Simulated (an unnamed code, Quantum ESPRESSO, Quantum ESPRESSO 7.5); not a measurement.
# Ballistic transmission: Rh chain with one atom pushed 0.5 Å aside at constant bond length

Aim: the zero-bias transmission with pwcond for this junction: Rh chain with one atom pushed 0.5 Å aside at constant bond length.

Program: Quantum ESPRESSO 7.5. Level of theory: plane-wave DFT, PBEsol, GBRV ultrasoft pseudopotentials (cross-check by the unnamed code with PAW datasets). Results are calculated unless marked as measured.

### Step 1. The structure

The cell holds 15 atoms: 15 Rh. Its edges and angles: a = 7.500 Å, b = 7.500 Å, c = 34.390 Å, α = 90.0°, β = 90.0°, γ = 90.0°. Regions: left lead, 7 atoms (7 Rh); channel, 1 atom (1 Rh); right lead, 7 atoms (7 Rh). Vacuum lies along a and b. The structure is stacked along c, and the current runs across the ab planes.

Structure file:

```cif
data_structure
_symmetry_space_group_name_H-M 'P 1'
_symmetry_Int_Tables_number 1
_cell_length_a 7.5000
_cell_length_b 7.5000
_cell_length_c 34.3900
_cell_angle_alpha 90.000
_cell_angle_beta 90.000
_cell_angle_gamma 90.000
_cell_volume 1934.44
loop_
_atom_site_label
_atom_site_type_symbol
_atom_site_fract_x
_atom_site_fract_y
_atom_site_fract_z
_atom_site_occupancy
Rh1 Rh 0.50000 0.50000 0.00000 1
Rh2 Rh 0.50000 0.50000 0.06688 1
Rh3 Rh 0.50000 0.50000 0.13376 1
Rh4 Rh 0.50000 0.50000 0.20064 1
Rh5 Rh 0.50000 0.50000 0.26752 1
Rh6 Rh 0.50000 0.50000 0.33440 1
Rh7 Rh 0.50000 0.50000 0.40128 1
Rh8 Rh 0.56667 0.50000 0.46656 1
Rh9 Rh 0.50000 0.50000 0.53184 1
Rh10 Rh 0.50000 0.50000 0.59872 1
Rh11 Rh 0.50000 0.50000 0.66560 1
Rh12 Rh 0.50000 0.50000 0.73248 1
Rh13 Rh 0.50000 0.50000 0.79936 1
Rh14 Rh 0.50000 0.50000 0.86624 1
Rh15 Rh 0.50000 0.50000 0.93312 1
```

### Step 2. Ground state

One periodic cell holds a stretch of lead, the junction and more lead; the atoms stay as built.

Contents of scf.in:

```
&control
  prefix = 'scf'
  outdir = './out'
  pseudo_dir = './pseudo'
  calculation = 'scf'
  tprnfor = .true.
/
&system
  ibrav = 0
  nat = 15
  ntyp = 1
  ecutwfc = 34
  ecutrho = 170
  occupations = 'smearing'
  smearing = 'mv'
  degauss = 0.01
/
&electrons
  conv_thr = 1e-07
  mixing_beta = 0.25
  electron_maxstep = 120
  mixing_mode = 'local-TF'
/
ATOMIC_SPECIES
  Rh  102.9055  rh_pbesol_v1.4.uspp.F.UPF
CELL_PARAMETERS angstrom
  7.50000000000000 0.00000000000000 0.00000000000000
  0.00000000000000 7.50000000000000 0.00000000000000
  0.00000000000000 0.00000000000000 34.38998886412872
ATOMIC_POSITIONS crystal
  Rh  0.500000000000 0.500000000000 0.000000000000
  Rh  0.500000000000 0.500000000000 0.066879928606
  Rh  0.500000000000 0.500000000000 0.133759857212
  Rh  0.500000000000 0.500000000000 0.200639785819
  Rh  0.500000000000 0.500000000000 0.267519714425
  Rh  0.500000000000 0.500000000000 0.334399643031
  Rh  0.500000000000 0.500000000000 0.401279571637
  Rh  0.566666667000 0.500000000000 0.466560035697
  Rh  0.500000000000 0.500000000000 0.531840499757
  Rh  0.500000000000 0.500000000000 0.598720428363
  Rh  0.500000000000 0.500000000000 0.665600356969
  Rh  0.500000000000 0.500000000000 0.732480285575
  Rh  0.500000000000 0.500000000000 0.799360214181
  Rh  0.500000000000 0.500000000000 0.866240142788
  Rh  0.500000000000 0.500000000000 0.933120071394
K_POINTS automatic
  1 1 3 0 0 0
```

On the command line:

```sh
$ OMP_NUM_THREADS=1 mpirun -n 4 pw.x -nk 1 -in scf.in > scf.out
```

Output:

```text
Program PWSCF v.7.5 starts
[citation notice left out]

     Parallel version (MPI & OpenMP), running on       4 processor cores
     Number of MPI processes:                 4
     Threads/MPI process:                     1

     MPI processes distributed on     1 nodes
[...]
Current dimensions of program PWSCF are:
     Max number of different atomic species (ntypx) = 10
     Max number of k-points (npk) =  40000
     Max angular momentum in pseudopotentials (lmaxx) =  4
     Message from routine setup:
     using ibrav=0 with symmetry is DISCOURAGED, use correct ibrav instead

     R & G space division:  proc/nbgrp/npool/nimage =       4
     Subspace diagonalization in iterative solution of the eigenvalue problem:
     a serial algorithm will be used

     Parallelization info
     --------------------
     sticks:   dense  smooth     PW     G-vecs:    dense   smooth      PW
     Min         677     544    138               122141    87396   11138
     Max         678     545    139               122166    87411   11151
     Sum        2709    2177    553               488593   349609   44577

     Using Slab Decomposition

     bravais-lattice index     =            0
     lattice parameter (alat)  =      14.1729  a.u.
     unit-cell volume          =   13054.2271 (a.u.)^3
     number of atoms/cell      =           15
     number of atomic types    =            1
     number of electrons       =       225.00
     number of Kohn-Sham states=          136
     kinetic-energy cutoff     =      34.0000  Ry
     charge density cutoff     =     170.0000  Ry
     scf convergence threshold =      1.0E-07
     mixing beta               =       0.2500
     number of iterations used =            8  local-TF  mixing
     Exchange-correlation= SLA  PW   PSX  PSC
                           (   1   4  10   8   0   0   0)

     celldm(1)=  14.172946  celldm(2)=   0.000000  celldm(3)=   0.000000
     celldm(4)=   0.000000  celldm(5)=   0.000000  celldm(6)=   0.000000

     crystal axes: (cart. coord. in units of alat)
               a(1) = (   1.000000   0.000000   0.000000 )
               a(2) = (   0.000000   1.000000   0.000000 )
               a(3) = (   0.000000   0.000000   4.585332 )

     reciprocal axes: (cart. coord. in units 2 pi/alat)
               b(1) = (  1.000000  0.000000  0.000000 )
               b(2) = (  0.000000  1.000000  0.000000 )
               b(3) = (  0.000000  0.000000  0.218087 )

     PseudoPot. # 1 for Rh read from file:
     ./pseudo/rh_pbesol_v1.4.uspp.F.UPF
     Pseudo is Ultrasoft + core correction, Zval = 15.0
     Generated by new atomic code, or converted to UPF format
     Using radial grid of  969 points,  7 beta functions with:
                l(1) =   0
                l(2) =   0
                l(3) =   1
                l(4) =   1
                l(5) =   2
                l(6) =   2
                l(7) =   2
     Q(r) pseudized with  8 coefficients,  rinner =    1.200   1.200   1.200
                                                       1.200   1.200

     atomic species   valence    mass     pseudopotential
     Rh               15.00   102.90550     Rh( 1.00)

      2 Sym. Ops. (no inversion) found

   Cartesian axes

     site n.     atom                  positions (alat units)
         1        Rh     tau(   1) = (   0.5000000   0.5000000   0.0000000  )
         2        Rh     tau(   2) = (   0.5000000   0.5000000   0.3066667  )
         3        Rh     tau(   3) = (   0.5000000   0.5000000   0.6133333  )
         4        Rh     tau(   4) = (   0.5000000   0.5000000   0.9200000  )
         5        Rh     tau(   5) = (   0.5000000   0.5000000   1.2266667  )
         6        Rh     tau(   6) = (   0.5000000   0.5000000   1.5333333  )
         7        Rh     tau(   7) = (   0.5000000   0.5000000   1.8400000  )
         8        Rh     tau(   8) = (   0.5666667   0.5000000   2.1393326  )
         9        Rh     tau(   9) = (   0.5000000   0.5000000   2.4386652  )
        10        Rh     tau(  10) = (   0.5000000   0.5000000   2.7453318  )
        11        Rh     tau(  11) = (   0.5000000   0.5000000   3.0519985  )
        12        Rh     tau(  12) = (   0.5000000   0.5000000   3.3586652  )
        13        Rh     tau(  13) = (   0.5000000   0.5000000   3.6653318  )
        14        Rh     tau(  14) = (   0.5000000   0.5000000   3.9719985  )
        15        Rh     tau(  15) = (   0.5000000   0.5000000   4.2786652  )

     number of k points=     2  Marzari-Vanderbilt smearing, width (Ry)=  0.0100
                       cart. coord. in units 2pi/alat
        k(    1) = (   0.0000000   0.0000000   0.0000000), wk =   0.6666667
        k(    2) = (   0.0000000   0.0000000   0.0726956), wk =   1.3333333

     Dense  grid:   488593 G-vectors     FFT dimensions: (  60,  60, 270)

     Smooth grid:   349609 G-vectors     FFT dimensions: (  54,  54, 243)

     Estimated max dynamical RAM per process >     817.91 MB

     Estimated total dynamical RAM >       3.19 GB

     Initial potential from superposition of free atoms

     starting charge     217.4987, renormalised to     225.0000

     negative rho (up, down):  7.855E-01 0.000E+00
     Starting wfcs are  180 randomized atomic wfcs

     total cpu time spent up to now is        5.4 secs

     per-process dynamical memory:   179.2 Mb

     Self-consistent Calculation

     iteration #  1     ecut=    34.00 Ry     beta= 0.25
     Davidson diagonalization with overlap
     ethr =  1.00E-02,  avg # of iterations =  2.0

     negative rho (up, down):  8.440E-01 0.000E+00

     total cpu time spent up to now is       14.9 secs

     total energy              =   -2564.06282472 Ry
     estimated scf accuracy    <      10.47706600 Ry

     iteration #  2     ecut=    34.00 Ry     beta= 0.25
[...]
negative rho (up, down):  1.356E+00 0.000E+00

[...]
total energy              =   -2561.52025262 Ry
     estimated scf accuracy    <       6.00414021 Ry

     iteration #  3     ecut=    34.00 Ry     beta= 0.25
[...]
negative rho (up, down):  1.204E+00 0.000E+00

[...]
total energy              =   -2562.97027135 Ry
     estimated scf accuracy    <       0.75620162 Ry

     iteration #  4     ecut=    34.00 Ry     beta= 0.25
[...]
negative rho (up, down):  1.062E+00 0.000E+00

[...]
total energy              =   -2562.95522431 Ry
     estimated scf accuracy    <       0.19004898 Ry

     iteration #  5     ecut=    34.00 Ry     beta= 0.25
[...]
negative rho (up, down):  7.930E-01 0.000E+00

[...]
total energy              =   -2562.94959993 Ry
     estimated scf accuracy    <       0.00134463 Ry

     iteration # 12     ecut=    34.00 Ry     beta= 0.25
[...]
negative rho (up, down):  7.842E-01 0.000E+00

[...]
total energy              =   -2562.94976621 Ry
     estimated scf accuracy    <       0.00569841 Ry

     iteration # 13     ecut=    34.00 Ry     beta= 0.25
[...]
negative rho (up, down):  7.703E-01 0.000E+00

[...]
total energy              =   -2562.94957250 Ry
     estimated scf accuracy    <       0.00029219 Ry

     iteration # 14     ecut=    34.00 Ry     beta= 0.25
[...]
negative rho (up, down):  7.644E-01 0.000E+00

[...]
total energy              =   -2562.94948011 Ry
     estimated scf accuracy    <       0.00014054 Ry

     iteration # 15     ecut=    34.00 Ry     beta= 0.25
[...]
negative rho (up, down):  7.614E-01 0.000E+00

[...]
total energy              =   -2562.94945133 Ry
     estimated scf accuracy    <       0.00003504 Ry

     iteration # 16     ecut=    34.00 Ry     beta= 0.25
[...]
negative rho (up, down):  7.606E-01 0.000E+00

[...]
total energy              =   -2562.94946293 Ry
     estimated scf accuracy    <       0.00001039 Ry

     iteration # 17     ecut=    34.00 Ry     beta= 0.25
[...]
negative rho (up, down):  7.603E-01 0.000E+00

[...]
total energy              =   -2562.94947808 Ry
     estimated scf accuracy    <       0.00000542 Ry

     iteration # 18     ecut=    34.00 Ry     beta= 0.25
[...]
negative rho (up, down):  7.603E-01 0.000E+00

[...]
total energy              =   -2562.94948119 Ry
     estimated scf accuracy    <       0.00000210 Ry

     iteration # 19     ecut=    34.00 Ry     beta= 0.25
[...]
negative rho (up, down):  7.603E-01 0.000E+00

[...]
total energy              =   -2562.94948166 Ry
     estimated scf accuracy    <       0.00000044 Ry

     iteration # 20     ecut=    34.00 Ry     beta= 0.25
[...]
negative rho (up, down):  7.603E-01 0.000E+00

[...]
total energy              =   -2562.94948185 Ry
     estimated scf accuracy    <       0.00000040 Ry

     iteration # 21     ecut=    34.00 Ry     beta= 0.25
[...]
negative rho (up, down):  7.603E-01 0.000E+00

[...]
total energy              =   -2562.94948190 Ry
     estimated scf accuracy    <       0.00000021 Ry

     iteration # 22     ecut=    34.00 Ry     beta= 0.25
[...]
negative rho (up, down):  7.603E-01 0.000E+00

[...]
End of self-consistent calculation

          k = 0.0000 0.0000 0.0000 ( 43673 PWs)   bands (ev):

   -49.8234 -49.8208 -49.6920 -49.6908 -49.4555 -49.4408 -49.1328 -49.1282
   -48.7929 -48.7855 -48.4887 -48.4756 -48.2754 -48.2573 -48.1857 -47.9903
   -47.9844 -47.9294 -47.9277 -47.9215 -47.9210 -47.9054 -47.9036 -47.8993
   -47.8929 -47.8720 -47.8715 -47.8692 -47.8666 -47.8409 -47.8365 -47.8254
   -47.8232 -47.8002 -47.7978 -47.7819 -47.7800 -47.7635 -47.7605 -47.7434
   -47.7422 -47.7335 -47.7330 -47.7311 -47.7310  -8.0252  -7.7890  -7.6971
    -7.0360  -6.9322  -6.2103  -6.2056  -6.1938  -6.1457  -6.0162  -5.9941
    -5.9303  -5.9212  -5.7496  -5.7028  -5.4071  -5.3892  -5.3084  -5.2261
    -4.7683  -4.7567  -4.6676  -4.6520  -4.2141  -4.2063  -3.8353  -3.8220
    -3.7908  -3.7810  -3.7795  -3.7630  -3.7282  -3.7145  -3.7109  -3.7003
    -3.5892  -3.5877  -3.5844  -3.5835  -3.5024  -3.4141  -3.4018  -3.3982
    -3.3965  -3.3913  -3.3845  -3.1973  -3.1927  -3.1719  -3.1716  -3.0967
    -3.0923  -3.0892  -3.0804  -3.0062  -2.9468  -2.9466  -2.9372  -2.8256
    -2.7882  -2.7684  -2.7450  -2.6875  -2.6848  -2.6678  -2.6398  -2.6327
    -2.5963  -2.5793  -2.5471  -2.5448  -2.5368  -2.1636  -2.1464  -1.8855
    -1.8682  -1.8249  -1.8151  -1.7199  -1.6838  -1.6363  -1.6119  -1.4603
    -1.4224  -0.3799  -0.3288   0.6998   0.7090   1.0153   1.0233   1.0566

          k = 0.0000 0.0000 0.0727 ( 43732 PWs)   bands (ev):

   -49.8380 -49.7930 -49.7489 -49.6223 -49.5386 -49.3481 -49.2415 -49.0168
   -48.9027 -48.6800 -48.5773 -48.3986 -48.3254 -48.2245 -48.1928 -47.9903
   -47.9844 -47.9291 -47.9278 -47.9213 -47.9196 -47.9102 -47.9057 -47.8926
   -47.8890 -47.8821 -47.8793 -47.8603 -47.8588 -47.8443 -47.8440 -47.8213
   -47.8193 -47.8015 -47.8009 -47.7797 -47.7795 -47.7640 -47.7600 -47.7427
   -47.7423 -47.7345 -47.7333 -47.7321 -47.7317  -8.0026  -7.8873  -7.5436
    -7.2785  -6.6574  -6.3184  -6.2323  -6.2022  -6.1389  -6.0988  -6.0471
    -5.9378  -5.7758  -5.7724  -5.6000  -5.5305  -5.4225  -5.1724  -5.0948
    -4.9521  -4.9252  -4.5940  -4.4254  -4.3786  -4.0886  -4.0859  -3.8290
    -3.7854  -3.7791  -3.7651  -3.7585  -3.7123  -3.7058  -3.6609  -3.6534
    -3.5761  -3.5680  -3.4988  -3.4849  -3.4839  -3.4598  -3.4545  -3.4518
    -3.3965  -3.3232  -3.2934  -3.2865  -3.2711  -3.2522  -3.2152  -3.1238
    -3.0778  -3.0777  -3.0579  -2.9598  -2.9325  -2.9151  -2.8811  -2.8750
    -2.7957  -2.7949  -2.7584  -2.7447  -2.7222  -2.6910  -2.6692  -2.6637
    -2.6371  -2.6342  -2.4255  -2.3866  -2.3108  -2.2832  -2.1019  -2.0687
    -2.0087  -1.9259  -1.7573  -1.6919  -1.6259  -1.6244  -1.4768  -1.4721
    -1.2889  -0.8507   0.1825   0.6953   0.7543   0.7789   0.8794   0.9198

     the Fermi energy is    -2.6057 ev

!    total energy              =   -2562.94948190 Ry
     estimated scf accuracy    <       0.00000007 Ry
     smearing contrib. (-TS)   =       0.00228670 Ry
     internal energy E=F+TS    =   -2562.95176860 Ry

     The total energy is F=E-TS. E is the sum of the following terms:
     one-electron contribution =   -3506.53370819 Ry
     hartree contribution      =    1767.59616456 Ry
     xc contribution           =    -443.42761856 Ry
     ewald contribution        =    -380.58660640 Ry

     convergence has been achieved in  22 iterations

     negative rho (up, down):  7.603E-01 0.000E+00

     Forces acting on atoms (cartesian axes, Ry/au):

     atom    1 type  1   force =    -0.00049160    0.00000000    0.00149305
     atom    2 type  1   force =     0.00105331    0.00000000    0.00211585
     atom    3 type  1   force =    -0.00054850    0.00000000   -0.00211422
     atom    4 type  1   force =     0.00029694    0.00000000   -0.00264492
     atom    5 type  1   force =    -0.00285553    0.00000000    0.00269156
     atom    6 type  1   force =     0.00998401    0.00000000    0.00637454
     atom    7 type  1   force =    -0.00950364    0.00000000   -0.00469539
     atom    8 type  1   force =     0.00413365    0.00000000    0.00000424
     atom    9 type  1   force =    -0.00950565    0.00000000    0.00469997
     atom   10 type  1   force =     0.00998437    0.00000000   -0.00637202
     atom   11 type  1   force =    -0.00285601    0.00000000   -0.00269789
     atom   12 type  1   force =     0.00029637    0.00000000    0.00263519
     atom   13 type  1   force =    -0.00054810    0.00000000    0.00210857
     atom   14 type  1   force =     0.00105249    0.00000000   -0.00211250
     atom   15 type  1   force =    -0.00049211    0.00000000   -0.00148603

     Total force =     0.024353     Total SCF correction =     0.000745

[...]
=------------------------------------------------------------------------------=
   JOB DONE.
=------------------------------------------------------------------------------=
```

It took 3.5 min on 4 MPI ranks of AMD EPYC 7B13 (Zen 3), shared host; peak memory 3.3 GiB.

Read from the output:

```
free energy  : -34870.7041 eV
Fermi energy : -2.606 eV
```

The program's own clock; routines nest. Time by routine:

| routine | wall time (s) | calls |
| --- | --- | --- |
| PWSCF | 210.9 | 1 |
| electrons | 202.9 | 1 |
| c_bands | 111.2 | 22 |
| cegterg | 104.3 | 44 |
| h_psi | 59.61 | 154 |
| sum_band | 42.58 | 22 |
| fftw | 40.94 | 32204 |
| vloc_psi | 37.13 | 154 |
| newd | 28.78 | 23 |
| mix_rho | 18.83 | 22 |
| calbec | 17.29 | 206 |
| h_psi:calbec | 11.65 | 154 |
| s_psi | 9.42 | 154 |
| add_vuspsi | 9.25 | 154 |

The run needed 22 iterations to bring the estimated error under 1e-07 Ry; the largest force on any atom, held or free, is 0.30 eV/Å.

(Part 1 of 4 ends here.)

[Logs are printed without paths, hosts, clocks, repeated set-up lines and the standing remarks that a program may print on its own settings, such as how far it seeks lower states.]

[Hosts, paths, dates, database ids (printed as entryN), source tags and the programs' standing remarks are cut or masked in the printed files.]

[Maps of the electrostatic potential energy from the unnamed code leave out the sawtooth potential of an applied field or a dipole correction, so their vacuum need not be flat; planar profiles and work functions include it.]
